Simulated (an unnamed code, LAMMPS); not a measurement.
# Liquid dimethylformamide at 298 K (108 atoms): a short ab initio trajectory, part 2 of 3

Aim: follow liquid dimethylformamide at 298 K (108 atoms) for a short time with forces from DFT, then look at structure and electrons in the last frame.

unnamed code; Kohn-Sham DFT, PBEsol, PAW (set soft_2), plane waves.

The cell: 27 C, 9 N, 9 O and 63 H. The network of contacts between molecules at the start is that of the classical potential that made the cell. The functional has no dispersion term. The density was typed from a rule of thumb and may lie off the real one at this temperature. The Brillouin zone is sampled at Γ only, in a cell whose shortest periodic width is 10 Å.

So far. Step 3 (Single point at the start): Neighbours are counted within 1.34 Å (H-C), 1.79 Å (C-N), 1.68 Å (C-O).

**4. Dynamics at 298 K**

A Langevin thermostat couples each atom to a heat bath, at the price of damped dynamics. The time step is 0.5 fs, short enough for the stretching of bonds to hydrogen.

File input.yaml:

```yaml
crystal:
  lattice:
    - [10.49648, 0.0, 0.0]
    - [0.0, 10.49648, 0.0]
    - [0.0, 0.0, 10.49648]
  atoms:
    [... the 108 atom lines of step 3 ...]
kpoints:
  mp_grid: { grid: [1, 1, 1] }
hamiltonian:
  xc: pbesol
scf:
  occupations: { method: gaussian, width: 0.025 }
output:
  forces: true
md:
  timestep: 0.5
  n_steps: 400
  ensemble: nvt_langevin
  temperature: 298
  initial_velocities: maxwell_boltzmann
  seed: 7249
```

The run is started by

```sh
dft run input.yaml --threads 4 --pin off --max-ram 8192MiB --backend cpu --events-out ev --progress --plain --runs-dir out
```

Numbers of over 12 decimals in the logs are rounded to 6 here.

The log of the run:

```text
Warning: md: disabling space-group detection — thermal motion breaks the input geometry's symmetry, so no spatial operation reduces the k-mesh or symmetrises the density; time reversal is kept, so that k and −k are solved as one point where they differ and the mesh holds both, and exact exchange and, on two spinor components, a DFT+U term hold to it where the run has them: [...]
[...]
Crystal: 108 atoms, lattice volume = 1156.461 Å³
Basis set: ecut = 420 eV, 22647 PW (Γ), exchange–correlation on 144×144×144 points (8 copies of the dense FFT grid, shifted against one another)
Bands: 243, of which v1, the nominal top of the filled ones, is band 135 counted from 1 (134 counted from 0)
Symmetry: 1 space group operations
k-points: 1
[...]
SCF iter   1: F=—  HF=-16104.194686 eV  |F-HF|=—  |Δ(HF+E_count)|=         —  Δρ=6.91e-3  dr2=4.36e-1  ethr=1.77e-3  ⟨swp⟩=6.0  Hψ=1133  notcnv=0  defer=29
[...]
SCF iter  11: F=-16104.166477 eV  HF=-16104.166477 eV  |F-HF|=9.42e-9  |Δ(HF+E_count)|=  2.87e-10  Δρ=9.83e-7  dr2=1.46e-8  ethr=3.70e-11  ⟨swp⟩=2.0  Hψ=655  notcnv=0
SCF 1 converged in 11 iterations: F = -16104.166477 eV  dr2 = 1.46e-8
[...]
md step     0: t =     0.00 fs  T =   295.2 K  F+E_penalty+E_count = -16104.16647652 eV  E_kin = 4.121584 eV  (11 SCF iters)
[... from here on, the SCF cycles and remarks between the steps are left out ...]
md step     1: t =     0.50 fs  T =   297.1 K  F+E_penalty+E_count = -16104.25784504 eV  E_kin = 4.146965 eV  (9 SCF iters)
md step     2: t =     1.00 fs  T =   308.0 K  F+E_penalty+E_count = -16104.43107177 eV  E_kin = 4.300150 eV  (9 SCF iters)
md step     3: t =     1.50 fs  T =   329.4 K  F+E_penalty+E_count = -16104.63722804 eV  E_kin = 4.598676 eV  (9 SCF iters)
md step     4: t =     2.00 fs  T =   341.8 K  F+E_penalty+E_count = -16104.82885489 eV  E_kin = 4.771411 eV  (9 SCF iters)
md step     5: t =     2.50 fs  T =   353.8 K  F+E_penalty+E_count = -16104.96257621 eV  E_kin = 4.939559 eV  (5 SCF iters)
md step     6: t =     3.00 fs  T =   353.4 K  F+E_penalty+E_count = -16105.01229618 eV  E_kin = 4.933478 eV  (6 SCF iters)
md step     7: t =     3.50 fs  T =   360.1 K  F+E_penalty+E_count = -16104.97498563 eV  E_kin = 5.027200 eV  (6 SCF iters)
md step     8: t =     4.00 fs  T =   350.3 K  F+E_penalty+E_count = -16104.85233718 eV  E_kin = 4.890746 eV  (5 SCF iters)
md step     9: t =     4.50 fs  T =   338.9 K  F+E_penalty+E_count = -16104.67331948 eV  E_kin = 4.731425 eV  (6 SCF iters)
md step    10: t =     5.00 fs  T =   324.8 K  F+E_penalty+E_count = -16104.48261762 eV  E_kin = 4.533671 eV  (9 SCF iters)
md step    11: t =     5.50 fs  T =   313.5 K  F+E_penalty+E_count = -16104.32177716 eV  E_kin = 4.377100 eV  (6 SCF iters)
md step    12: t =     6.00 fs  T =   312.8 K  F+E_penalty+E_count = -16104.22790641 eV  E_kin = 4.367278 eV  (6 SCF iters)
md step    13: t =     6.50 fs  T =   307.8 K  F+E_penalty+E_count = -16104.21646065 eV  E_kin = 4.296387 eV  (6 SCF iters)
md step    14: t =     7.00 fs  T =   309.6 K  F+E_penalty+E_count = -16104.28999517 eV  E_kin = 4.321563 eV  (6 SCF iters)
md step    15: t =     7.50 fs  T =   315.6 K  F+E_penalty+E_count = -16104.42664732 eV  E_kin = 4.406225 eV  (5 SCF iters)
md step    16: t =     8.00 fs  T =   322.3 K  F+E_penalty+E_count = -16104.57676622 eV  E_kin = 4.499009 eV  (5 SCF iters)
md step    17: t =     8.50 fs  T =   331.7 K  F+E_penalty+E_count = -16104.68882636 eV  E_kin = 4.630409 eV  (6 SCF iters)
md step    18: t =     9.00 fs  T =   332.3 K  F+E_penalty+E_count = -16104.71787510 eV  E_kin = 4.638774 eV  (6 SCF iters)
md step    19: t =     9.50 fs  T =   329.4 K  F+E_penalty+E_count = -16104.64531501 eV  E_kin = 4.597800 eV  (6 SCF iters)
md step    20: t =    10.00 fs  T =   319.6 K  F+E_penalty+E_count = -16104.48764162 eV  E_kin = 4.461494 eV  (9 SCF iters)
md step    21: t =    10.50 fs  T =   305.9 K  F+E_penalty+E_count = -16104.28823196 eV  E_kin = 4.270019 eV  (6 SCF iters)
md step    22: t =    11.00 fs  T =   293.7 K  F+E_penalty+E_count = -16104.12213560 eV  E_kin = 4.100476 eV  (6 SCF iters)
md step    23: t =    11.50 fs  T =   292.8 K  F+E_penalty+E_count = -16104.06699946 eV  E_kin = 4.087468 eV  (6 SCF iters)
[...]
md step   393: t =   196.50 fs  T =   303.7 K  F+E_penalty+E_count = -16105.78324148 eV  E_kin = 4.239196 eV  (6 SCF iters)
md step   394: t =   197.00 fs  T =   293.3 K  F+E_penalty+E_count = -16105.71050121 eV  E_kin = 4.094399 eV  (6 SCF iters)
md step   395: t =   197.50 fs  T =   289.2 K  F+E_penalty+E_count = -16105.61676810 eV  E_kin = 4.037024 eV  (6 SCF iters)
md step   396: t =   198.00 fs  T =   284.4 K  F+E_penalty+E_count = -16105.50919075 eV  E_kin = 3.970389 eV  (5 SCF iters)
md step   397: t =   198.50 fs  T =   279.6 K  F+E_penalty+E_count = -16105.40591237 eV  E_kin = 3.903638 eV  (5 SCF iters)
md step   398: t =   199.00 fs  T =   271.2 K  F+E_penalty+E_count = -16105.33561130 eV  E_kin = 3.786463 eV  (5 SCF iters)
md step   399: t =   199.50 fs  T =   264.9 K  F+E_penalty+E_count = -16105.31752954 eV  E_kin = 3.697509 eV  (6 SCF iters)
md step   400: t =   200.00 fs  T =   263.4 K  F+E_penalty+E_count = -16105.34781684 eV  E_kin = 3.676997 eV  (9 SCF iters)
SCF converged after 9 iterations
Free energy (F): -16105.347817 eV
[...]
Internal energy: -16105.347817 eV  (E = F + TS)
E sigma→0 (E₀):  -16105.347817 eV
Fermi energy:    1.222383 eV
[...]
--- Forces (eV/Å), atoms counted from 1 ---
  atom   1  C      0.29739195    -0.22810471    -0.36260916
  atom   2  N     -0.51413724     0.16188286     0.43643760
  atom   3  C     -0.63417121     0.21597742    -1.37737092
  atom   4  C     -1.27577145    -0.63560505     1.61917311
  atom   5  O      1.31187946     0.87145710    -0.91674584
  atom   6  H      0.19682632     0.29836176     0.06273338
  atom   7  H     -0.22711460     0.16398452     0.58669841
  atom   8  H      0.03202052    -1.08853880     0.22144590
  atom   9  H     -0.14297962     0.18119077    -0.29133627
  atom  10  H      1.76208935    -0.57718739    -0.02884276
  atom  11  H     -0.12537795     0.59873264    -0.56788546
  atom  12  H     -0.56701591    -0.30428803     0.46339346
  atom  13  C      1.90064291     0.77166735     1.52118028
  atom  14  N      3.19579722     0.67234254    -2.13606672
[...]
atom 107  H     -0.46262386    -0.09658523     0.03391997
  atom 108  H     -0.34071390     0.28478273     0.22286464
  max |Σ_I F_I| component: 2.81e-5 eV/Å
--- MD trajectory: 400 steps, t = 0.0 → 200.0 fs ---
  final state: T = 263.4 K   F+E_penalty+E_count = -16105.34781684 eV   E_kin = 3.676997 eV
```

Wall time 20 min (4 threads of Arm Neoverse V2, shared host); peak memory 1.2 GiB.

The program notes that it switched symmetry off.

Rows from the run:

```csv
time (fs),T (K),potential (meV/atom)
0.0,295,0.0
13.5,358,-7.7
26.5,317,-4.7
40.0,304,-5.0
53.5,295,-5.6
66.5,305,-10.5
80.0,312,-14.3
93.5,303,-13.4
106.5,304,-10.3
120.0,281,-10.4
133.5,301,-11.9
146.5,321,-13.2
160.0,312,-14.0
173.5,323,-17.6
186.5,298,-14.5
200.0,263,-10.9
```

Mean square displacement from the first frame to the last: C 0.24 Å², N 0.12 Å², O 0.39 Å², H 0.82 Å².

The mean square displacement by time lag:

```csv
time lag (fs),C (Å²),H (Å²),N (Å²),O (Å²)
0.5,1.7e-5,1.9e-4,1.5e-5,1.2e-5
4.5,0.00124,0.0124,0.00110,9.1e-4
8.5,0.00377,0.0298,0.00335,0.00295
12.5,0.00682,0.0470,0.00591,0.00571
17.0,0.0104,0.0649,0.00863,0.00939
21.0,0.0135,0.0748,0.0112,0.0132
25.0,0.0171,0.0921,0.0143,0.0174
29.5,0.0219,0.122,0.0189,0.0225
33.5,0.0265,0.151,0.0234,0.0272
37.5,0.0317,0.184,0.0277,0.0319
41.5,0.0373,0.213,0.0317,0.0368
46.0,0.0441,0.244,0.0359,0.0426
50.0,0.0502,0.276,0.0397,0.0480
54.0,0.0564,0.307,0.0437,0.0536
58.5,0.0632,0.340,0.0482,0.0600
62.5,0.0693,0.369,0.0519,0.0659
66.5,0.0755,0.393,0.0552,0.0719
70.5,0.0816,0.421,0.0585,0.0780
75.0,0.0886,0.455,0.0621,0.0850
79.0,0.0949,0.484,0.0655,0.0914
83.0,0.101,0.510,0.0688,0.0980
87.5,0.108,0.533,0.0722,0.106
91.5,0.113,0.549,0.0750,0.113
95.5,0.118,0.568,0.0779,0.119
100.0,0.124,0.590,0.0812,0.128
```

The drift taken off is the plain mean over atoms, not the centre of mass, so with hydrogen in the cell the heavy atoms' values at short lags are too large.

Over the second half of 200 fs the temperature averages 300 K with swings of 16 K r.m.s. From first frame to last H has the largest mean square displacement, 0.82 Å² at the end; the farthest move is 2.14 Å. The run spans 0.20 ps, too short for its means to be equilibrium values.

**5. Distances and neighbours late in the run**

The g(r) is a mean over the second half; what follows it is taken at the last frame.

Bonds before and after, by the cutoffs listed below:

```csv
pair,bonds before,bonds after,mean before (Å),mean after (Å),spread before (Å),spread after (Å)
H-C,63,63,1.094,1.114,0.033,0.030
C-N,27,27,1.421,1.418,0.039,0.059
C-O,9,9,1.225,1.240,0.027,0.021
```

Density 0.945 g/cm³, 10.71 Å³ an atom.

Mean of 14 frames. g(r), total and by pair (bins of 0.2 Å):

```csv
r (Å),total,H-H,H-C,H-N,H-O,C-C,C-N
1.00,1.77,0.00,6.05,0.00,0.00,0.00,0.00
1.20,2.76,0.00,7.85,0.00,0.00,0.00,0.25
1.40,1.02,0.00,0.00,0.00,0.00,0.00,24.40
1.60,0.16,0.35,0.00,0.00,0.00,0.00,0.98
1.80,1.17,3.44,0.00,0.02,0.00,0.00,0.00
2.00,0.94,0.47,0.02,6.49,1.39,0.00,0.00
2.20,0.91,0.56,0.03,5.16,1.28,0.00,0.00
2.40,0.82,0.59,0.55,0.05,1.08,4.81,0.00
2.60,0.81,0.79,1.25,0.15,0.91,0.90,0.00
2.80,0.78,0.73,1.13,0.31,1.12,0.00,0.00
3.00,0.75,0.87,0.98,0.27,1.06,0.04,0.00
3.20,0.96,1.03,1.38,0.35,1.17,0.13,0.00
3.40,1.00,1.01,1.42,0.42,1.01,0.63,0.17
3.60,1.00,1.19,0.83,0.53,1.27,0.88,0.58
3.80,1.00,1.15,0.84,0.83,1.53,0.78,0.53
4.00,0.99,1.03,1.00,0.87,1.16,1.06,0.59
4.20,1.04,1.03,0.93,1.00,1.47,1.18,0.51
4.40,0.95,0.87,0.83,1.21,1.08,1.21,0.88
4.60,0.96,0.92,0.87,1.21,0.93,0.81,1.30
4.80,1.02,1.05,0.93,1.16,0.95,0.89,1.51
5.00,1.10,1.02,1.11,1.18,0.92,1.17,1.60
```

Bonds by pair of elements; cutoffs follow the first minimum of g(r), held within bounds set by covalent radii, and pairs that aren't listed don't count as bonded:

```csv
pair A-B,cutoff (Å),bonds,mean length (Å),spread (Å),shortest (Å),B about A,A about B
H-C,1.34,63,1.11,0.03,1.05,1,2.33
C-N,1.79,27,1.42,0.059,1.29,1,3
C-O,1.68,9,1.24,0.021,1.21,0.333,1
```

How many atoms have how many bonded neighbours:

```csv
element,mean,1,3,4
C,3.67,0,9,18
H,1,63,0,0
N,3,0,9,0
O,1,9,0,0
```

Bond angles (no mean is given where the spread exceeds 20°):

```csv
angle,count,mean (°),spread (°)
H-C-N,63,110,4.4
H-C-H,54,109,4.8
C-N-C,27,119,2.9
H-C-O,9,122,3.6
N-C-O,9,124,4.1
```

Bond length by coordination (bonds to H left out):

```csv
element,coordination,atoms,mean bond length (Å)
C,3,9,1.29
C,4,18,1.45
```

First main peaks of g(r), for some of the pairs, lie near 1.8 Å (H-H), 1.1 Å (H-C), 2.1 Å (H-N), 2.1 Å (H-O), 2.4 Å (C-C) and 1.4 Å (C-N). Counting bonds as in the table, 67 % of C atoms have 4, all H atoms have 1, all N atoms have 3 and all O atoms have 1 bonded neighbour. The H-C-N angle averages 110° with a spread of 4°.

[end of part 2 of 3]

[Logs are printed without paths, hosts, clocks, repeated set-up lines and the standing remarks that a program may print on its own settings, such as how far it seeks lower states.]

[Hosts, paths, dates, database ids (printed as entryN), source tags and the programs' standing remarks are cut or masked in the printed files.]
